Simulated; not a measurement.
## Puckered GeS monolayer in a perpendicular field

What dipole does a perpendicular field induce in the puckered GeS monolayer, and does the gap follow? A positive field points along +c.

Calculated with an electronic-structure code; plane-wave DFT, PBE-D3(BJ), built-in PAW (set soft_1); PAW set soft_1.

## (1) Starting point

The cell holds 4 atoms: 2 Ge and 2 S. Its edges and angles: a = 4.470 Å, b = 3.670 Å, c = 35.840 Å, α = 90.0°, β = 90.0°, γ = 90.0°. Vacuum lies along c.

## (2) Relaxing the slab

The starting cell is a guess, so the in-plane lattice and the atoms are relaxed first, with the slab cut off from its images along the normal.

input.yaml reads:

```yaml
crystal:
  lattice:
    - [4.47, 0.0, 0.0]
    - [0.0, 3.67, 0.0]
    - [0.0, 0.0, 35.8400000019]
  atoms:
    - { symbol: Ge, position: [0.06, 0.0, 0.4659598214] }
    - { symbol: S, position: [0.44, 0.5, 0.46875] }
    - { symbol: S, position: [0.94, 0.0, 0.53125] }
    - { symbol: Ge, position: [0.56, 0.5, 0.5340401786] }
  periodic: [true, true, false]
kpoints:
  mp_grid: { grid: [8, 8, 1] }
hamiltonian:
  xc: pbe
  dispersion: d3bj
  pseudopotentials: { kind: paw, paw: { folder: soft_1 } }
scf:
  occupations: { method: fermi_dirac, width: 0.05 }
  convergence: { dr2_threshold: 1.0e-09 }
relax:
  f_tol: 0.004
  max_steps: 90
  cell: {}
output:
  write_potential: true
  write_density: true
  volumetric_format: npy
```

Command:

```
dft run input.yaml --threads 2 --pin off --max-ram 3072MiB --backend cpu --events-out ev --progress --plain --runs-dir out
```

Numbers of over 12 decimals in the logs are rounded to 6 here.

What it wrote:

```text
Warning: relax.cell: scf.convergence.dr2_threshold = 1e-9 eV is looser than the 2.58475408558e-10 eV advised for a relaxation that steers and ends on the stress (1e-10 eV for each atom of the cell: 4, times the square of relax.cell.stress_2d_tol = 0.05 N/m over 12.4 Å (the atoms' height at the walk's start and 5 Å past either face), 4.019e-2 GPa, over a crystal's default 0.05). What an SCF threshold leaves in a stress goes as its square root, and in the free energy as the threshold itself, and one threshold admits the most on a small cell: [figures from the program's tests cut] Set scf.convergence.dr2_threshold to 2.58475408558e-10 eV or tighter. [rest of the remark cut]
Engine: dft, aarch64-unknown-linux-gnu
Pseudopotentials: kind: paw
Pseudopotential: Ge, paw, valence charge 14, recommended cutoff 420 eV (normal), soft_1/Ge.paw
Pseudopotential: S, paw, valence charge 6, recommended cutoff 420 eV (normal), soft_1/S.paw
Functional definition: PBE
  parameter kappa = 0.804
  parameter beta = 0.066725
  exchange = pbe_x(kappa = kappa, mu = beta*pi^2/3)
  correlation = pbe_c(beta = beta)
Crystal: 4 atoms, lattice volume = 587.952 Å³
Basis set: ecut = 420 eV, 11525 PW (Γ), exchange–correlation on 60×50×480 points (8 copies of the dense FFT grid, shifted against one another)
Bands: 24, of which v1, the nominal top of the filled ones, is band 20 counted from 1 (19 counted from 0)
Symmetry: 4 space group operations
Space group: Pmn21 (ITA 31), of the structure as read, at distance tolerance 8.4e-5 Å
k-points: 25 of 64 (time reversal used)
Non-local potential: Ge, projectors of the file, l = 0: 2, l = 1: 2, l = 2: 3, l = 3: 1
Non-local potential: S, projectors of the file, l = 0: 2, l = 1: 2, l = 2: 1
PAW form: soft (Blöchl's): semilocal exchange-correlation on the pseudo side does not see the compensation charge
PAW one-centre angular grid: Ge, 590 points (default); XC on 64 Gauss nodes
PAW one-centre angular grid: S, 110 points (default); XC on 64 Gauss nodes
Initial density: superposition of atomic densities (neutral atoms: chi_scale 0, normalization atom)
Initial wavefunctions: pseudopotential atomic-orbital guess
Functional: x = pbe(κ = 0.804, μ = 0.219515), c = pbe(β = 0.066725)
SCF iter   1: F=—  HF=-10396.389765 eV  |F-HF|=—  |Δ(HF+E_count)|=         —  Δρ=1.42e-2  dr2=1.98e0  ethr=3.10e-3  ⟨swp⟩=11.6  Hψ=3836  notcnv=0
preconditioner: auto → Resta (q_TF=auto, 1.743 Å⁻¹)  ε∞=1.6  [insulator: Δε(μ)=1.902 eV  Ē_g=8.896 eV  σ=0.050 eV  W_gap=1.00  n_scr=46 (ndim 8)  ℏωp=6.8 eV  f_vac=0.801  D(μ)=0.00/eV (n_scr^D=0)  ε∞_Penn≈1.6  vacuum switching on, ρ_ref=5.7e-3 e/Å³]
SCF iter   2: F=—  HF=-10395.920953 eV  |F-HF|=—  |Δ(HF+E_count)|=   4.69e-1  Δρ=6.76e-3  dr2=2.28e-1  ethr=3.10e-3  ⟨swp⟩=3.8  Hψ=1299  notcnv=0
SCF iter   3: F=—  HF=-10395.886281 eV  |F-HF|=—  |Δ(HF+E_count)|=   3.47e-2  Δρ=3.13e-3  dr2=4.50e-2  ethr=5.70e-4  ⟨swp⟩=3.4  Hψ=1189  notcnv=0
SCF iter   4: F=—  HF=-10395.885732 eV  |F-HF|=—  |Δ(HF+E_count)|=   5.49e-4  Δρ=1.09e-3  dr2=5.21e-3  ethr=1.12e-4  ⟨swp⟩=2.2  Hψ=881  notcnv=0
SCF iter   5: F=—  HF=-10395.886093 eV  |F-HF|=—  |Δ(HF+E_count)|=   3.61e-4  Δρ=2.28e-4  dr2=2.14e-4  ethr=1.30e-5  ⟨swp⟩=2.8  Hψ=1192  notcnv=0
SCF iter   6: F=—  HF=-10395.886118 eV  |F-HF|=—  |Δ(HF+E_count)|=   2.44e-5  Δρ=4.60e-5  dr2=1.10e-5  ethr=5.36e-7  ⟨swp⟩=3.0  Hψ=975  notcnv=0
SCF iter   7: F=—  HF=-10395.886117 eV  |F-HF|=—  |Δ(HF+E_count)|=   5.32e-7  Δρ=1.20e-5  dr2=7.43e-7  ethr=2.75e-8  ⟨swp⟩=3.4  Hψ=1245  notcnv=0
SCF iter   8: F=—  HF=-10395.886069 eV  |F-HF|=—  |Δ(HF+E_count)|=   4.85e-5  Δρ=5.37e-6  dr2=9.46e-8  ethr=1.86e-9  ⟨swp⟩=2.3  Hψ=1150  notcnv=0
SCF iter   9: F=—  HF=-10395.886069 eV  |F-HF|=—  |Δ(HF+E_count)|=   7.95e-9  Δρ=2.32e-6  dr2=2.06e-8  ethr=2.36e-10  ⟨swp⟩=3.5  Hψ=1346  notcnv=0
SCF iter  10: F=—  HF=-10395.886069 eV  |F-HF|=—  |Δ(HF+E_count)|=   3.16e-9  Δρ=7.60e-7  dr2=1.75e-9  ethr=5.16e-11  ⟨swp⟩=2.0  Hψ=1142  notcnv=0
SCF iter  11: F=-10395.886069 eV  HF=-10395.886069 eV  |F-HF|=7.97e-10  |Δ(HF+E_count)|=  9.09e-12  Δρ=1.33e-7  dr2=6.76e-11  ethr=2.50e-12  ⟨swp⟩=11.5  Hψ=4485  notcnv=0
SCF 1 converged in 11 iterations: F = -10395.886069 eV  dr2 = 6.76e-11
  greatest PAW one-centre occupation: 0.998 electrons in one spin orbital (limit 2), on the Ge atom at site 0 (counted from 0), in its partial waves of l = 2
relax step   1: F+E_penalty+E_count = -10395.88606863 eV  Δ(F+E_penalty+E_count) = +0.000e0 eV  max|allowed force component| = 1.393e-1 eV/Å  Δτ_max = 0.0000 Å  P = -1.096 N/m  Ω = 587.952 Å³  fix = [c, alpha, beta]  reactions: c +0.000 N/m  (11 SCF iters, accepted)
Crystal: 4 atoms, lattice volume = 577.963 Å³
Basis set: ecut = 420 eV, 11313 PW (Γ), exchange–correlation on 60×50×480 points (8 copies of the dense FFT grid, shifted against one another)
Initial density: handed on by an earlier stage of this run
Initial wavefunctions: those handed on with the density
iter 1 solved again at ethr=1.11e-5 eV; its pass at ethr=3.10e-3 eV (dr2=4.43e-3 eV) is discarded
SCF iter   1: F=—  HF=-10395.909347 eV  |F-HF|=—  |Δ(HF+E_count)|=         —  Δρ=1.08e-3  dr2=4.51e-3  ethr=1.11e-5  ⟨swp⟩=2.6  Hψ=4594  notcnv=0
preconditioner: auto → Resta (q_TF=auto, 1.748 Å⁻¹)  ε∞=1.6  [insulator: Δε(μ)=1.550 eV  Ē_g=8.628 eV  σ=0.050 eV  W_gap=1.00  n_scr=46 (ndim 8)  ℏωp=6.9 eV  f_vac=0.812  D(μ)=0.00/eV (n_scr^D=0)  ε∞_Penn≈1.6  vacuum switching on, ρ_ref=5.4e-3 e/Å³]
SCF iter   2: F=—  HF=-10395.908854 eV  |F-HF|=—  |Δ(HF+E_count)|=   4.93e-4  Δρ=5.83e-4  dr2=9.07e-4  ethr=1.11e-5  ⟨swp⟩=2.0  Hψ=770  notcnv=0
SCF iter   3: F=—  HF=-10395.908901 eV  |F-HF|=—  |Δ(HF+E_count)|=   4.70e-5  Δρ=1.48e-4  dr2=1.48e-4  ethr=2.27e-6  ⟨swp⟩=2.1  Hψ=786  notcnv=0
SCF iter   4: F=—  HF=-10395.908894 eV  |F-HF|=—  |Δ(HF+E_count)|=   7.91e-6  Δρ=3.87e-5  dr2=6.89e-6  ethr=3.71e-7  ⟨swp⟩=3.1  Hψ=1187  notcnv=0
SCF iter   5: F=—  HF=-10395.908895 eV  |F-HF|=—  |Δ(HF+E_count)|=   1.39e-6  Δρ=1.53e-5  dr2=7.75e-7  ethr=1.72e-8  ⟨swp⟩=3.7  Hψ=1275  notcnv=0
SCF iter   6: F=—  HF=-10395.908846 eV  |F-HF|=—  |Δ(HF+E_count)|=   4.89e-5  Δρ=3.37e-6  dr2=5.88e-8  ethr=1.94e-9  ⟨swp⟩=2.4  Hψ=1123  notcnv=0
SCF iter   7: F=—  HF=-10395.908846 eV  |F-HF|=—  |Δ(HF+E_count)|=   3.06e-8  Δρ=1.16e-6  dr2=5.50e-9  ethr=1.47e-10  ⟨swp⟩=3.0  Hψ=1266  notcnv=0
SCF iter   8: F=-10395.908846 eV  HF=-10395.908846 eV  |F-HF|=5.80e-10  |Δ(HF+E_count)|=   1.25e-9  Δρ=4.13e-7  dr2=5.81e-10  ethr=2.50e-12  ⟨swp⟩=11.9  Hψ=4728  notcnv=0
SCF 2 converged in 8 iterations: F = -10395.908846 eV  dr2 = 5.81e-10
[...]
preconditioner: auto → Resta (q_TF=auto, 1.753 Å⁻¹)  ε∞=1.6  [insulator: Δε(μ)=1.601 eV  Ē_g=8.687 eV  σ=0.050 eV  W_gap=1.00  n_scr=46 (ndim 8)  ℏωp=7.0 eV  f_vac=0.811  D(μ)=0.00/eV (n_scr^D=0)  ε∞_Penn≈1.6  vacuum switching on, ρ_ref=5.5e-3 e/Å³]
SCF iter   2: F=—  HF=-10395.916817 eV  |F-HF|=—  |Δ(HF+E_count)|=   1.65e-4  Δρ=3.66e-4  dr2=3.95e-4  ethr=4.39e-6  ⟨swp⟩=2.0  Hψ=747  notcnv=0
SCF iter   3: F=—  HF=-10395.916865 eV  |F-HF|=—  |Δ(HF+E_count)|=   4.83e-5  Δρ=7.43e-5  dr2=7.91e-5  ethr=9.87e-7  ⟨swp⟩=2.4  Hψ=868  notcnv=0
SCF iter   4: F=—  HF=-10395.916890 eV  |F-HF|=—  |Δ(HF+E_count)|=   2.46e-5  Δρ=2.35e-5  dr2=3.21e-6  ethr=1.98e-7  ⟨swp⟩=3.1  Hψ=980  notcnv=0
SCF iter   5: F=—  HF=-10395.916840 eV  |F-HF|=—  |Δ(HF+E_count)|=   4.99e-5  Δρ=7.68e-6  dr2=4.78e-7  ethr=8.03e-9  ⟨swp⟩=3.5  Hψ=1280  notcnv=0
SCF iter   6: F=—  HF=-10395.916840 eV  |F-HF|=—  |Δ(HF+E_count)|=   4.21e-8  Δρ=1.98e-6  dr2=1.52e-8  ethr=1.19e-9  ⟨swp⟩=3.6  Hψ=1254  notcnv=0
SCF iter   7: F=-10395.916840 eV  HF=-10395.916840 eV  |F-HF|=9.64e-10  |Δ(HF+E_count)|=   1.08e-8  Δρ=5.09e-7  dr2=9.49e-10  ethr=2.50e-12  ⟨swp⟩=11.0  Hψ=5805  notcnv=0
SCF 3 converged in 7 iterations: F = -10395.916840 eV  dr2 = 9.49e-10
relax step   3: F+E_penalty+E_count = -10395.91683984 eV  Δ(F+E_penalty+E_count) = -7.994e-3 eV  max|allowed force component| = 3.711e-2 eV/Å  Δτ_max = 0.0258 Å  P = +0.126 N/m  Ω = 568.543 Å³  energy of the carried Pulay correction = +4.217e-4 eV  fix = [c, alpha, beta]  reactions: c +0.000 N/m  (7 SCF iters, accepted)
[...]
relax step   4: F+E_penalty+E_count = -10395.91727602 eV  Δ(F+E_penalty+E_count) = -4.362e-4 eV  max|allowed force component| = 2.943e-2 eV/Å  Δτ_max = 0.0105 Å  P = +0.005 N/m  Ω = 568.064 Å³  energy of the carried Pulay correction = +4.322e-4 eV  fix = [c, alpha, beta]  reactions: c +0.000 N/m  (7 SCF iters, accepted)
[...]
relax step   5: F+E_penalty+E_count = -10395.91818954 eV  Δ(F+E_penalty+E_count) = -9.135e-4 eV  max|allowed force component| = 1.015e-2 eV/Å  Δτ_max = 0.0074 Å  P = -0.016 N/m  Ω = 567.738 Å³  energy of the carried Pulay correction = +4.395e-4 eV  fix = [c, alpha, beta]  reactions: c +0.000 N/m  (7 SCF iters, accepted)
[...]
relax step   6: F+E_penalty+E_count = -10395.91846714 eV  Δ(F+E_penalty+E_count) = -2.776e-4 eV  max|allowed force component| = 4.933e-3 eV/Å  Δτ_max = 0.0090 Å  P = +0.029 N/m  Ω = 566.233 Å³  energy of the carried Pulay correction = +4.728e-4 eV  fix = [c, alpha, beta]  reactions: c +0.000 N/m  (7 SCF iters, accepted)
[...]
relax step   7: F+E_penalty+E_count = -10395.91856501 eV  Δ(F+E_penalty+E_count) = -9.787e-5 eV  max|allowed force component| = 3.194e-3 eV/Å  Δτ_max = 0.0023 Å  P = +0.011 N/m  Ω = 566.052 Å³  energy of the carried Pulay correction = +4.768e-4 eV  fix = [c, alpha, beta]  reactions: c +0.000 N/m  (6 SCF iters, accepted)
Initial wavefunctions: pseudopotential atomic-orbital guess (no wavefunctions were taken with the density)
iter 1 solved again at ethr=8.63e-7 eV; its pass at ethr=3.10e-3 eV (dr2=3.45e-4 eV) is discarded
SCF iter   1: F=—  HF=-10395.918110 eV  |F-HF|=—  |Δ(HF+E_count)|=         —  Δρ=1.36e-5  dr2=2.03e-7  ethr=8.63e-7  ⟨swp⟩=5.1  Hψ=6105  notcnv=0
eigensolver tolerance schedule: the retry pair's looser diagonalisation over-reported the residual by 1700.25 of it (diagonalisation noise at 0.90 of the residual, at the tolerance the schedule requests for it); recorded, not acted on — ethr = c·dr2/N_el stays at c = 1.0e-1
preconditioner: auto → Resta (q_TF=auto, 1.754 Å⁻¹)  ε∞=1.6  [insulator: Δε(μ)=1.591 eV  Ē_g=8.665 eV  σ=0.050 eV  W_gap=1.00  n_scr=52 (ndim 8)  ℏωp=7.0 eV  f_vac=0.812  D(μ)=0.00/eV (n_scr^D=0)  ε∞_Penn≈1.6  vacuum switching on, ρ_ref=5.4e-3 e/Å³]
SCF iter   2: F=—  HF=-10395.918117 eV  |F-HF|=—  |Δ(HF+E_count)|=   7.01e-6  Δρ=7.65e-6  dr2=1.01e-7  ethr=5.07e-10  ⟨swp⟩=5.0  Hψ=1982  notcnv=0
SCF iter   3: F=—  HF=-10395.918149 eV  |F-HF|=—  |Δ(HF+E_count)|=   3.20e-5  Δρ=3.01e-6  dr2=1.80e-8  ethr=2.53e-10  ⟨swp⟩=3.2  Hψ=1168  notcnv=0
SCF iter   4: F=—  HF=-10395.918159 eV  |F-HF|=—  |Δ(HF+E_count)|=   1.03e-5  Δρ=5.25e-7  dr2=1.01e-9  ethr=4.49e-11  ⟨swp⟩=3.2  Hψ=1087  notcnv=0
SCF iter   5: F=-10395.918160 eV  HF=-10395.918160 eV  |F-HF|=2.46e-8  |Δ(HF+E_count)|=   6.86e-7  Δρ=1.33e-7  dr2=1.10e-10  ethr=2.50e-12  ⟨swp⟩=15.5  Hψ=5097  notcnv=0
SCF 8 converged in 5 iterations: F = -10395.918160 eV  dr2 = 1.10e-10
relax step   8: F+E_penalty+E_count = -10395.91815966 eV  Δ(F+E_penalty+E_count) = +4.053e-4 eV  max|allowed force component| = 3.275e-3 eV/Å  Δτ_max = 0.0000 Å  P = +0.010 N/m  Ω = 566.052 Å³  fix = [c, alpha, beta]  reactions: c +0.000 N/m  stress off target by 1.71e-2 N/m on what of the cell is left free  SCF on the basis re-selected at this cell (its energy is not comparable with the rows above)  (5 SCF iters)
basis re-selected at this cell: Δ(F+E_penalty+E_count) = +4.053e-4 eV, ΔP = -0.001 N/m vs the last step (what re-selecting the basis moved, of the pressure what is left beyond the Pulay correction that the steps carried, after the strain that the cell walked since its last selection, with what the two solves' SCF thresholds leave and, on support functions, any second-order correction that the steps lacked; it is no m [...]
SCF converged after 5 iterations
Free energy (F): -10395.918160 eV
Harris-Foulkes:  -10395.918160 eV  (|F-HF|=2.46e-8)
Internal energy: -10395.918160 eV  (E = F + TS)
E sigma→0 (E₀):  -10395.918160 eV
Entropy (-TS):   -0.000000 eV (-0.000 meV/atom)
Fermi energy:    -4.077046 eV
--- Per-component energies (eV) ---
  E_band       = -789.046811
  E_kinetic    = 391.996799
  E_local      = -73155.470384  (includes V_loc(G=0)·N_el)
  E_nonlocal   = 494.196507
  E_hartree    = 36176.714406
  E_xc         = -320.873168
  E_vxc        = -294.377045  (∫ρ·V_xc dr)
  E_paw        = -5230.571352  (= ΣΔE_a)
  E_vpaw       = -578.822364  (= ΣTr[D̂ρ^β])
  E_aug_tail   = 0.000028  (compensation charges beyond the density's cutoff)
  E_ewald      = 31248.970321
  E_disp       = -0.881317  (pairwise vdW)
  E_smearing   = -0.000000  (= −TS)
  E_closure    = -0.000000  (closes the sum)
  Σ components = -10395.918160   (vs F -10395.918160, Δ=0.00e0)
--- Forces (eV/Å), atoms counted from 1 ---
  atom   1  Ge     0.00133967    -0.00000000    -0.00300001
  atom   2  S     -0.00133872     0.00000000    -0.00327545
  atom   3  S     -0.00133872     0.00000000     0.00327545
  atom   4  Ge     0.00133967    -0.00000000     0.00300001
  max |Σ_I F_I| component: 1.91e-6 eV/Å
--- 2D stress c σ (N/m, compression-positive) ---
        0.002205       0.000000       0.000000
        0.000000       0.017132       0.000000
        0.000000       0.000000       0.000000
  P = ½ c Tr σ = 0.0097 N/m
--- Band table (eV; the first three rows and the last of 25) ---
  k-point 0: bands = [... 16 lower, -7.9788, -6.5980, -6.5365, -5.0054, -3.2011, -1.9736, -1.2683, -0.5672]
  k-point 1: bands = [... 16 lower, -8.0637, -6.8141, -6.2586, -5.0928, -3.0748, -1.5799, -1.3904, -0.8061]
  k-point 2: bands = [... 16 lower, -7.8514, -6.8867, -5.9222, -5.3880, -2.6842, -2.6539, -1.4817, -1.1833]
  k-point 24: bands = [... 16 lower, -8.5996, -8.5996, -6.2922, -6.2922, -1.3127, -1.3127, 0.0136, 0.0136]
  the weakly bound empty levels are not read free of the cell's end (no_gap_told)
--- Relaxed structure (7 steps of the walk, 7 accepted, 1 SCFs on fresh bases) ---
  F+E_penalty+E_count = -10395.91815966 eV   max|allowed force component| = 3.275e-3 eV/Å   (the final SCF, on the basis selected at the relaxed cell)
  cell:  # Å, volume = 566.0525 Å³
    - [4.284220, 0.0, 0.0]
    - [0.0, 3.686523, 0.0]
    - [0.0, 0.0, 35.8400000019]
  atoms:
    - { symbol: Ge, position: [0.057786, 0, 0.464335] }
    - { symbol: S, position: [0.442214, 0.5, 0.469921] }
    - { symbol: S, position: [0.942214, 0, 0.530079] }
    - { symbol: Ge, position: [0.557786, 0.5, 0.535665] }
```

Run time: 1.7 min. Hardware: 2 threads of Arm Neoverse V2, shared host; peak memory 0.75 GiB; 3.4 min of CPU time.

The steps of the relaxation:

```tsv
step	energy less that of the first step (eV)	largest force component (eV/Å)	volume (Å³)
1	0.0000	0.1393	587.95
2	-0.0228	0.0978	577.96
3	-0.0308	0.0371	568.54
4	-0.0312	0.0294	568.06
5	-0.0321	0.0102	567.74
6	-0.0324	0.0049	566.23
7	-0.0325	0.0032	566.05
8*	-0.0321	0.0033	566.05
```

Relaxation steps marked * repeat the geometry before them on a plane-wave basis chosen anew for their cell, so energy and pressure can jump there.

The run keeps the 4 symmetry operations that it works with, so distortions that break them were not tested.

```tsv
cell as run	before	after	change
a (Å)	4.470	4.284	-4.2 %
b (Å)	3.670	3.687	+0.5 %
```

The atoms that moved most (Å, along periodic axes as changes of fractional coordinates times the final cell, across vacuum about the mean position):

```tsv
atom	dx	dy	dz	length
Ge1	-0.009	0.000	-0.058	0.059
Ge4	-0.009	0.000	0.058	0.059
S2	0.009	0.000	0.042	0.043
S3	0.009	0.000	-0.042	0.043
```

Final coordinates:

```xyz
4
Lattice="4.2842 0.0000 0.0000 0.0000 3.6865 0.0000 0.0000 0.0000 35.8400" Properties=species:S:1:pos:R:3
Ge    0.2476    0.0000   16.6418
S     1.8945    1.8433   16.8420
S     4.0367    0.0000   18.9980
Ge    2.3897    1.8433   19.1982
```

The lattice constant a goes from 4.470 to 4.284 Å.

(Continued in part 2 of 2.)

[Logs are printed without paths, hosts, clocks, repeated set-up lines and the standing remarks that a program may print on its own settings, such as how far it seeks lower states.]

[Hosts, paths, dates, database ids (printed as entryN), source tags and the programs' standing remarks are cut or masked in the printed files.]

[Maps of the electrostatic potential energy from the program leave out the sawtooth potential of an applied field or a dipole correction, so their vacuum need not be flat; planar profiles and work functions include it.]
